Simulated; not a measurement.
Entries from a set of simulations; values are calculated unless marked as measured.

```
H-type WSe2 bilayer (3R stacking) in a perpendicular field
1.0
     3.28446    0.00000    0.00000
    -1.64223    2.84443    0.00000
     0.00000    0.00000   27.76635
Se W
4 2
Direct
  0.33333 0.66667 0.32413
  0.33333 0.66667 0.44538
  0.66667 0.33333 0.55459
  0.66667 0.33333 0.67587
  0.00000 0.00000 0.38482
  0.33333 0.66667 0.61521
# method: plane-wave DFT, PBE-D3(BJ), built-in PAW (and 1 further level or step)
# program: unnamed code
# settings of one run: cutoff 420 eV, 18×18×1 k-mesh, smearing width 0.02585 eV, 2 layers, stack H-type WSe2 bilayer (3R stacking), PAW set soft 2
# cost: 12 runs, 8.7 min in all on 4 threads of Arm Neoverse V1, shared host (the runs of this entry)
# notes: The program’s warnings: xc potential rough in thin density. Semilocal functionals give gaps that are too small, and excitons are not included. Spin-orbit coupling is left out, which matters for the bands of elements this heavy.
# gap without field: 1.29 eV
# ionisation energy, upper face: 4.87 eV
# electron affinity, upper face: 3.58 eV
# step between the vacuum levels: -0.0699 eV
# equivalent conductor thickness, atoms held: 11.2 Å
```

[Logs are printed without paths, hosts, clocks, repeated set-up lines and the standing remarks that a program may print on its own settings, such as how far it seeks lower states.]

[Hosts, paths, dates, database ids (printed as entryN), source tags and the programs' standing remarks are cut or masked in the printed files.]

[Maps of the electrostatic potential energy from the program leave out the sawtooth potential of an applied field or a dipole correction, so their vacuum need not be flat; planar profiles and work functions include it.]
